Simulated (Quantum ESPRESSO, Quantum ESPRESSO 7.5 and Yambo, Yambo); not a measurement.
# A GW chain in Yambo: BeTe (honeycomb monolayer)

Aim: the G0W0 gap of BeTe (honeycomb monolayer) on PBE, step by step.

Calculated with Quantum ESPRESSO 7.5 and Yambo 5.3.0; PBE and many-body steps on it, plane waves.

**1. The structure**

The cell holds 2 atoms: 1 Be and 1 Te. Its edges and angles: a = 4.032 Å, b = 4.032 Å, c = 14.000 Å, α = 90.0°, β = 90.0°, γ = 120.0°. Vacuum lies along c.

The structure was relaxed with PBE. The runs that relaxed it are not among those shown. Spin-orbit coupling is left out unless a step names it.

**2. Ground state**

This step: Quantum ESPRESSO 7.5; DFT, PBE, plane waves, norm-conserving pseudopotentials.

The ground-state density comes first.

pw.in

```
&control
  calculation = 'scf'
  prefix = 'x'
  outdir = 'o'
  pseudo_dir = 'pseudo'
/
&system
  ibrav = 0
  nat = 2
  ntyp = 2
  ecutwfc = 76.0
  nbnd = 15
  force_symmorphic = .true.
/
&electrons
  conv_thr = 1e-10
  electron_maxstep = 80
  mixing_beta = 0.5
/
ATOMIC_SPECIES
  Be 9.012 Be.upf
  Te 127.6 Te.upf
CELL_PARAMETERS angstrom
  4.0321037140 0.0000000000 0.0000000000
  -2.0160518570 3.4919042470 0.0000000000
  0.0000000000 0.0000000000 14.0000000000
ATOMIC_POSITIONS crystal
  Be 0.3333333333 0.6666666667 0.4990224538
  Te 0.6666666667 0.3333333333 0.5009775462
K_POINTS automatic
  9 9 1 0 0 0
```

Command:

```
$ OMP_NUM_THREADS=1 mpirun -n 4 pw.x -nk 4 -in pw.in > pw.out
```

Log:

```text
Program PWSCF v.7.5 starts

     This program is part of the open-source Quantum ESPRESSO suite
     for quantum simulation of materials; please cite
         "P. Giannozzi et al., J. Phys.:Condens. Matter 21 395502 (2009);
         "P. Giannozzi et al., J. Phys.:Condens. Matter 29 465901 (2017);
         "P. Giannozzi et al., J. Chem. Phys. 152 154105 (2020);
     in publications or presentations arising from this work. More details at
     Message from routine setup:
     using ibrav=0 with symmetry is DISCOURAGED, use correct ibrav instead

     G-vector sticks info

     bravais-lattice index     =            0
     lattice parameter (alat)  =       7.6196  a.u.
     unit-cell volume          =    1330.2052 (a.u.)^3
     number of atoms/cell      =            2
     number of atomic types    =            2
     number of electrons       =        20.00
     number of Kohn-Sham states=           15
     kinetic-energy cutoff     =      76.0000  Ry
     charge density cutoff     =     304.0000  Ry
     scf convergence threshold =      1.0E-10
     mixing beta               =       0.5000
     number of iterations used =            8  plain     mixing
     Exchange-correlation= PBE
                           (   1   4   3   4   0   0   0)

     celldm(1)=   7.619572  celldm(2)=   0.000000  celldm(3)=   0.000000
     celldm(4)=   0.000000  celldm(5)=   0.000000  celldm(6)=   0.000000

     crystal axes: (cart. coord. in units of alat)
               a(1) = (   1.000000   0.000000   0.000000 )
               a(2) = (  -0.500000   0.866025   0.000000 )
               a(3) = (   0.000000   0.000000   3.472133 )

     reciprocal axes: (cart. coord. in units 2 pi/alat)
               b(1) = (  1.000000  0.577350 -0.000000 )
               b(2) = (  0.000000  1.154701  0.000000 )
               b(3) = (  0.000000 -0.000000  0.288007 )
     Pseudo is Norm-conserving, Zval =  4.0
     Generated using ONCVPSP code by D. R. Hamann
     Using radial grid of 1358 points,  4 beta functions with:
     Pseudo is Norm-conserving + core correction, Zval = 16.0
     Generated using ONCVPSP code by D. R. Hamann
     Using radial grid of 1294 points,  6 beta functions with:
     Be                4.00     9.01200     Be( 1.00)
     Te               16.00   127.60000     Te( 1.00)

      6 Sym. Ops. (no inversion) found

   Cartesian axes

     site n.     atom                  positions (alat units)
         1        Be     tau(   1) = (  -0.0000000   0.5773503   1.7326723  )
         2        Te     tau(   2) = (   0.5000000   0.2886751   1.7394606  )

     number of k points=    12
                       cart. coord. in units 2pi/alat
        k(    1) = (   0.0000000   0.0000000   0.0000000), wk =   0.0246914
        k(    2) = (   0.0000000   0.1283001   0.0000000), wk =   0.1481481
        k(    3) = (   0.0000000   0.2566001   0.0000000), wk =   0.1481481
        k(    4) = (   0.0000000   0.3849002   0.0000000), wk =   0.1481481
        k(    5) = (   0.0000000   0.5132002   0.0000000), wk =   0.1481481
        k(    6) = (   0.1111111   0.1924501   0.0000000), wk =   0.1481481
        k(    7) = (   0.1111111   0.3207501   0.0000000), wk =   0.2962963
        k(    8) = (   0.1111111   0.4490502   0.0000000), wk =   0.2962963
        k(    9) = (   0.1111111   0.5773503   0.0000000), wk =   0.1481481
        k(   10) = (   0.2222222   0.3849002   0.0000000), wk =   0.1481481
        k(   11) = (   0.2222222   0.5132002   0.0000000), wk =   0.2962963
        k(   12) = (   0.3333333   0.5773503   0.0000000), wk =   0.0493827

     Dense  grid:   118971 G-vectors     FFT dimensions: (  45,  45, 150)

     Initial potential from superposition of free atoms

     starting charge      19.9996, renormalised to      20.0000
     Starting wfcs are   11 randomized atomic wfcs +    4 random wfcs

     per-process dynamical memory:    80.1 Mb

     Self-consistent Calculation

     iteration #  1     ecut=    76.00 Ry     beta= 0.50

     Threshold (ethr) on eigenvalues was too large:
     Diagonalizing with lowered threshold

     total energy              =    -237.64240416 Ry
     estimated scf accuracy    <       0.03446664 Ry

     iteration #  2     ecut=    76.00 Ry     beta= 0.50

     total energy              =    -237.64310090 Ry
     estimated scf accuracy    <       0.00532132 Ry

     iteration #  3     ecut=    76.00 Ry     beta= 0.50

     total energy              =    -237.64354461 Ry
     estimated scf accuracy    <       0.00019067 Ry

     iteration #  4     ecut=    76.00 Ry     beta= 0.50

     total energy              =    -237.64356230 Ry
     estimated scf accuracy    <       0.00000998 Ry

     iteration #  5     ecut=    76.00 Ry     beta= 0.50

     total energy              =    -237.64356387 Ry
     estimated scf accuracy    <       0.00000115 Ry

     iteration #  6     ecut=    76.00 Ry     beta= 0.50

     total energy              =    -237.64356414 Ry
     estimated scf accuracy    <       0.00000017 Ry

     iteration #  7     ecut=    76.00 Ry     beta= 0.50

     total energy              =    -237.64356416 Ry
     estimated scf accuracy    <       0.00000002 Ry

     iteration #  8     ecut=    76.00 Ry     beta= 0.50

     total energy              =    -237.64356417 Ry
     estimated scf accuracy    <          4.5E-09 Ry

     iteration #  9     ecut=    76.00 Ry     beta= 0.50

     End of self-consistent calculation

          k = 0.0000 0.0000 0.0000 ( 14869 PWs)   bands (ev):

  -102.9561 -38.4308 -38.4308 -38.3272 -38.3272 -38.3159 -13.6650  -4.6469
    -3.3013  -3.3013   0.9207   2.0055   2.0635   2.0635   2.9111

          k = 0.0000 0.1283 0.0000 ( 14951 PWs)   bands (ev):

  -102.9563 -38.4306 -38.4302 -38.3274 -38.3273 -38.3157 -13.5809  -4.5249
    -3.9900  -3.5210   1.2376   2.0070   2.5032   2.5601   3.0177

          k = 0.0000 0.2566 0.0000 ( 14922 PWs)   bands (ev):

  -102.9562 -38.4302 -38.4287 -38.3278 -38.3274 -38.3151 -13.3482  -5.2753
    -4.1748  -3.9784   1.1187   2.3807   2.5434   3.6084   3.8362

          k = 0.0000 0.3849 0.0000 ( 14880 PWs)   bands (ev):

     [... further k-points ...]

     highest occupied, lowest unoccupied level (ev):    -2.8249    0.2245

!    total energy              =    -237.64356417 Ry
     estimated scf accuracy    <          7.7E-11 Ry

     The total energy is the sum of the following terms:
     one-electron contribution =    -444.26217362 Ry
     hartree contribution      =     216.58399645 Ry
     xc contribution           =     -54.04786852 Ry
     ewald contribution        =      44.08248151 Ry

     convergence has been achieved in   9 iterations

     XML data file, charge density, pseudopotentials, collected wavefunctions

=------------------------------------------------------------------------------=
   JOB DONE.
=------------------------------------------------------------------------------=
```

Elapsed: 11 s, on 4 MPI ranks of Arm Neoverse V2, shared host; peak memory 0.5 GiB.

Numbers from this step:

```
total energy               : -3233.3054 eV
gap                        : 3.049 eV
k of the valence top       : 0.3333, 0.3333, 0
k of the conduction bottom : 0.3333, 0.3333, 0
least direct gap           : 3.049 eV
```

The gap is direct, at (0.333, 0.333, 0.000).

**3. Bands along the symmetry lines**

The cheap functional maps the bands first; the places of the edges decide which points the dearer methods must see.

pw.in

```
&control
  calculation = 'bands'
  prefix = 'x'
  outdir = 'o'
  pseudo_dir = 'pseudo'
/
&system
  ibrav = 0
  nat = 2
  ntyp = 2
  ecutwfc = 76.0
  nbnd = 16
  force_symmorphic = .true.
/
&electrons
  conv_thr = 1e-9
  electron_maxstep = 80
  diago_full_acc = .true.
  diago_thr_init = 5e-6
/
ATOMIC_SPECIES
  Be 9.012 Be.upf
  Te 127.6 Te.upf
CELL_PARAMETERS angstrom
  4.0321037140 0.0000000000 0.0000000000
  -2.0160518570 3.4919042470 0.0000000000
  0.0000000000 0.0000000000 14.0000000000
ATOMIC_POSITIONS crystal
  Be 0.3333333333 0.6666666667 0.4990224538
  Te 0.6666666667 0.3333333333 0.5009775462
K_POINTS crystal
  25
  0.00000000 0.00000000 0.00000000 1
  0.06250000 0.00000000 0.00000000 1
  0.12500000 0.00000000 0.00000000 1
  0.18750000 0.00000000 0.00000000 1
  0.25000000 0.00000000 0.00000000 1
  0.31250000 0.00000000 0.00000000 1
  0.37500000 0.00000000 0.00000000 1
  0.43750000 0.00000000 0.00000000 1
  0.50000000 0.00000000 0.00000000 1
  0.47916667 0.04166667 0.00000000 1
  0.45833333 0.08333333 0.00000000 1
  0.43750000 0.12500000 0.00000000 1
  0.41666666 0.16666666 0.00000000 1
  0.39583333 0.20833333 0.00000000 1
  0.37500000 0.25000000 0.00000000 1
  0.35416666 0.29166666 0.00000000 1
  0.33333333 0.33333333 0.00000000 1
  0.29166666 0.29166666 0.00000000 1
  0.25000000 0.25000000 0.00000000 1
  0.20833333 0.20833333 0.00000000 1
  0.16666666 0.16666666 0.00000000 1
  0.12500000 0.12500000 0.00000000 1
  0.08333333 0.08333333 0.00000000 1
  0.04166667 0.04166667 0.00000000 1
  0.00000000 0.00000000 0.00000000 1
```

Log:

```text
[banner, memory and clock lines left out]
Program PWSCF v.7.5 starts

     Atomic positions and unit cell read from directory:
     o/x.save/

     Message from routine setup:
     using ibrav=0 with symmetry is DISCOURAGED, use correct ibrav instead

     G-vector sticks info

     bravais-lattice index     =            0
     lattice parameter (alat)  =       7.6196  a.u.
     unit-cell volume          =    1330.2052 (a.u.)^3
     number of atoms/cell      =            2
     number of atomic types    =            2
     number of electrons       =        20.00
     number of Kohn-Sham states=           16
     kinetic-energy cutoff     =      76.0000  Ry
     charge density cutoff     =     304.0000  Ry
     Exchange-correlation= PBE
                           (   1   4   3   4   0   0   0)

     celldm(1)=   7.619572  celldm(2)=   0.000000  celldm(3)=   0.000000
     celldm(4)=   0.000000  celldm(5)=   0.000000  celldm(6)=   0.000000

     crystal axes: (cart. coord. in units of alat)
               a(1) = (   1.000000   0.000000   0.000000 )
               a(2) = (  -0.500000   0.866025   0.000000 )
               a(3) = (   0.000000   0.000000   3.472133 )

     reciprocal axes: (cart. coord. in units 2 pi/alat)
               b(1) = (  1.000000  0.577350 -0.000000 )
               b(2) = (  0.000000  1.154701  0.000000 )
               b(3) = (  0.000000 -0.000000  0.288007 )
     Pseudo is Norm-conserving, Zval =  4.0
     Generated using ONCVPSP code by D. R. Hamann
     Using radial grid of 1358 points,  4 beta functions with:
     Pseudo is Norm-conserving + core correction, Zval = 16.0
     Generated using ONCVPSP code by D. R. Hamann
     Using radial grid of 1294 points,  6 beta functions with:
     Be                4.00     9.01200     Be( 1.00)
     Te               16.00   127.60000     Te( 1.00)

      6 Sym. Ops. (no inversion) found

   Cartesian axes

     site n.     atom                  positions (alat units)
         1        Be     tau(   1) = (  -0.0000000   0.5773503   1.7326723  )
         2        Te     tau(   2) = (   0.5000000   0.2886751   1.7394606  )

     number of k points=    25
                       cart. coord. in units 2pi/alat
        k(    1) = (   0.0000000   0.0000000   0.0000000), wk =   0.0800000
        k(    2) = (   0.0625000   0.0360844   0.0000000), wk =   0.0800000
        k(    3) = (   0.1250000   0.0721688   0.0000000), wk =   0.0800000
[...]
[... 13 further rows ...]
        k(   24) = (   0.0416667   0.0721688   0.0000000), wk =   0.0800000
        k(   25) = (   0.0000000   0.0000000   0.0000000), wk =   0.0800000

     Dense  grid:   118971 G-vectors     FFT dimensions: (  45,  45, 150)

     The potential is recalculated from file :
     o/x.save/charge-density

     Starting wfcs are   11 randomized atomic wfcs +    5 random wfcs

     Band Structure Calculation

     End of band structure calculation

          k = 0.0000 0.0000 0.0000 ( 14869 PWs)   bands (ev):

  -102.9561 -38.4309 -38.4309 -38.3273 -38.3273 -38.3160 -13.6650  -4.6469
    -3.3013  -3.3013   0.9207   2.0055   2.0635   2.0635   2.9111   3.5108

          k = 0.0625 0.0361 0.0000 ( 14903 PWs)   bands (ev):

  -102.9562 -38.4308 -38.4307 -38.3273 -38.3273 -38.3159 -13.6381  -4.6080
[...]
k = 0.1250 0.0722 0.0000 ( 14937 PWs)   bands (ev):

[...]
k = 0.0417 0.0722 0.0000 ( 14907 PWs)   bands (ev):

[...]
k = 0.0000 0.0000 0.0000 ( 14869 PWs)   bands (ev):

  -102.9561 -38.4309 -38.4309 -38.3273 -38.3273 -38.3160 -13.6650  -4.6469
    -3.3013  -3.3013   0.9207   2.0055   2.0635   2.0635   2.9112   3.5108

     XML data file, pseudopotentials, collected wavefunctions
```

Run time: 9.3 s. Hardware: 4 MPI ranks; peak memory 0.41 GiB; 37 s of CPU time.

Numbers from this step:

```yaml
gap: 3.049 eV
k_of_the_valence_top: 0.3333, 0.3333, 0
k_of_the_conduction_bottom: 0.3333, 0.3333, 0
least_direct_gap: 3.049 eV
```

The gap is 3.049 eV, as in the run before at this level.

The electronic bands at the labelled points (eV, zero at the top of the highest filled band):

| point | band 7 | band 8 | band 9 | band 10 | band 11 | band 12 | band 13 | band 14 |
| --- | --- | --- | --- | --- | --- | --- | --- | --- |
| Γ | -10.84 | -1.82 | -0.48 | -0.48 | 3.75 | 4.83 | 4.89 | 4.89 |
| halfway | -10.45 | -2.77 | -1.27 | -1.23 | 3.87 | 5.04 | 5.38 | 6.56 |
| M | -9.94 | -4.40 | -1.83 | -0.29 | 3.12 | 3.46 | 7.31 | 7.78 |
| halfway | -9.88 | -4.23 | -2.59 | -0.17 | 3.12 | 4.80 | 7.03 | 7.46 |
| K | -9.80 | -3.92 | -3.40 | 0.00 | 3.05 | 6.33 | 6.85 | 7.64 |
| halfway | -10.34 | -3.01 | -1.78 | -1.05 | 4.69 | 4.92 | 5.53 | 5.77 |
| Γ | -10.84 | -1.82 | -0.48 | -0.48 | 3.75 | 4.83 | 4.89 | 4.89 |

The electronic bands as a text plot (rows in eV, shown from -8.0 to 5.7 only):

```
    5.4 |+   ++++++++               ++           +++++++++      +
    4.9 |++++++++++++              +                +++++++++++++
    4.3 |    +++++   ++          ++                    ++++++
    3.7 |++++     +++++++++++++++             ++++++         ++++
    3.2 |                 ++++++++++++++++++++
    2.6 |
    2.0 |
    1.4 |
    0.9 |
    0.3 |
   -0.3 |****             ***********************               *
   -0.8 | ********   *****                       ******   ******
   -1.4 |    *************                             ******
   -2.0 |****  ***        *******                   ***      ****
   -2.6 |         ***            ***          ******   ***
   -3.1 |            **             **********      ***
   -3.7 |              ***             *************
   -4.3 |                 *************
   -4.9 |
   -5.4 |
   -6.0 |
   -6.6 |
   -7.1 |
   -7.7 |
         Γ                   M           K                      Γ
```

**4. Empty states on the mesh, 6×6×1 mesh, 102 bands**

The sums over transitions need many empty states on a uniform mesh; this step solves for them.

pw.in

```
&control
  calculation = 'nscf'
  prefix = 'x'
  outdir = 'o'
  pseudo_dir = 'pseudo'
/
&system
  ibrav = 0
  nat = 2
  ntyp = 2
  ecutwfc = 76.0
  nbnd = 102
  force_symmorphic = .true.
/
&electrons
  conv_thr = 1e-9
  electron_maxstep = 80
  diago_full_acc = .true.
  diago_thr_init = 5e-6
/
ATOMIC_SPECIES
  Be 9.012 Be.upf
  Te 127.6 Te.upf
CELL_PARAMETERS angstrom
  4.0321037140 0.0000000000 0.0000000000
  -2.0160518570 3.4919042470 0.0000000000
  0.0000000000 0.0000000000 14.0000000000
ATOMIC_POSITIONS crystal
  Be 0.3333333333 0.6666666667 0.4990224538
  Te 0.6666666667 0.3333333333 0.5009775462
K_POINTS automatic
  6 6 1 0 0 0
```

Log:

```text
[banner, memory and clock lines left out]
Program PWSCF v.7.5 starts

     Atomic positions and unit cell read from directory:
     o/x.save/

     Message from routine setup:
     using ibrav=0 with symmetry is DISCOURAGED, use correct ibrav instead

     G-vector sticks info

     bravais-lattice index     =            0
     lattice parameter (alat)  =       7.6196  a.u.
     unit-cell volume          =    1330.2052 (a.u.)^3
     number of atoms/cell      =            2
     number of atomic types    =            2
     number of electrons       =        20.00
     number of Kohn-Sham states=          102
     kinetic-energy cutoff     =      76.0000  Ry
     charge density cutoff     =     304.0000  Ry
     Exchange-correlation= PBE
                           (   1   4   3   4   0   0   0)

     celldm(1)=   7.619572  celldm(2)=   0.000000  celldm(3)=   0.000000
     celldm(4)=   0.000000  celldm(5)=   0.000000  celldm(6)=   0.000000

     crystal axes: (cart. coord. in units of alat)
               a(1) = (   1.000000   0.000000   0.000000 )
               a(2) = (  -0.500000   0.866025   0.000000 )
               a(3) = (   0.000000   0.000000   3.472133 )

     reciprocal axes: (cart. coord. in units 2 pi/alat)
               b(1) = (  1.000000  0.577350 -0.000000 )
               b(2) = (  0.000000  1.154701  0.000000 )
               b(3) = (  0.000000 -0.000000  0.288007 )
     Pseudo is Norm-conserving, Zval =  4.0
     Generated using ONCVPSP code by D. R. Hamann
     Using radial grid of 1358 points,  4 beta functions with:
     Pseudo is Norm-conserving + core correction, Zval = 16.0
     Generated using ONCVPSP code by D. R. Hamann
     Using radial grid of 1294 points,  6 beta functions with:
     Be                4.00     9.01200     Be( 1.00)
     Te               16.00   127.60000     Te( 1.00)

      6 Sym. Ops. (no inversion) found

   Cartesian axes

     site n.     atom                  positions (alat units)
         1        Be     tau(   1) = (  -0.0000000   0.5773503   1.7326723  )
         2        Te     tau(   2) = (   0.5000000   0.2886751   1.7394606  )

     number of k points=     7
                       cart. coord. in units 2pi/alat
        k(    1) = (   0.0000000   0.0000000   0.0000000), wk =   0.0555556
        k(    2) = (   0.0000000   0.1924501   0.0000000), wk =   0.3333333
        k(    3) = (   0.0000000   0.3849002   0.0000000), wk =   0.3333333
        k(    4) = (   0.0000000  -0.5773503   0.0000000), wk =   0.1666667
        k(    5) = (   0.1666667   0.2886751   0.0000000), wk =   0.3333333
        k(    6) = (   0.1666667   0.4811252   0.0000000), wk =   0.6666667
        k(    7) = (   0.3333333   0.5773503   0.0000000), wk =   0.1111111

     Dense  grid:   118971 G-vectors     FFT dimensions: (  45,  45, 150)

     The potential is recalculated from file :
     o/x.save/charge-density

     Starting wfcs are   11 randomized atomic wfcs +   91 random wfcs

     Band Structure Calculation

     End of band structure calculation

          k = 0.0000 0.0000 0.0000 ( 14869 PWs)   bands (ev):

  -102.9561 -38.4309 -38.4309 -38.3273 -38.3273 -38.3160 -13.6650  -4.6469
    -3.3013  -3.3013   0.9207   2.0055   2.0635   2.0635   2.9111   3.5108
     4.4588   6.1042   6.6470   7.0823   8.9165   8.9165  10.5630  10.9480
[...]
34.4729  34.4729  34.7064  35.0327  35.6729  36.8105

          k = 0.0000 0.1925 0.0000 ( 14940 PWs)   bands (ev):

[...]
34.0022  34.1173  34.2072  34.5806  34.7629  34.7842

          k = 0.0000 0.3849 0.0000 ( 14880 PWs)   bands (ev):

[...]
28.6145  29.0083  29.0279  29.0674  29.0838  29.4814  29.5263  29.5435
    29.5677  30.2114  30.7332  30.8490  31.5966  31.6866  32.4072  32.4573
    32.6101  32.8015  33.1966  33.2106  33.8540  34.1664

          k = 0.0000-0.5774 0.0000 ( 14856 PWs)   bands (ev):

     [... further k-points ...]

     highest occupied, lowest unoccupied level (ev):    -2.8249    0.2245

     XML data file, pseudopotentials, collected wavefunctions
```

Run time: 21 s. Hardware: 4 MPI ranks; peak memory 0.83 GiB; 84 s of CPU time.

Numbers from this step:

```yaml
gap: 3.049 eV
k_of_the_valence_top: 0.3333, 0.3333, 0
k_of_the_conduction_bottom: 0.3333, 0.3333, 0
least_direct_gap: 3.049 eV
k_points_computed: 7
lowest_point_of_the_top_converged_band_above_the_valence_top: 35.38 eV
```

On this mesh the gap is 3.049 eV.

(Continued in part 2 of 2.)

[Paths, hosts, dates, memory and timing lines, banners, echoed tables and standing remarks are left out of the program output.]

[Logs are printed without paths, hosts, clocks, repeated set-up lines and the standing remarks that a program may print on its own settings, such as how far it seeks lower states.]

[Runs of the session that timed out or met a known fault of the program may be left out.]

[Hosts, paths, dates, database ids (printed as entryN), source tags and the programs' standing remarks are cut or masked in the printed files.]
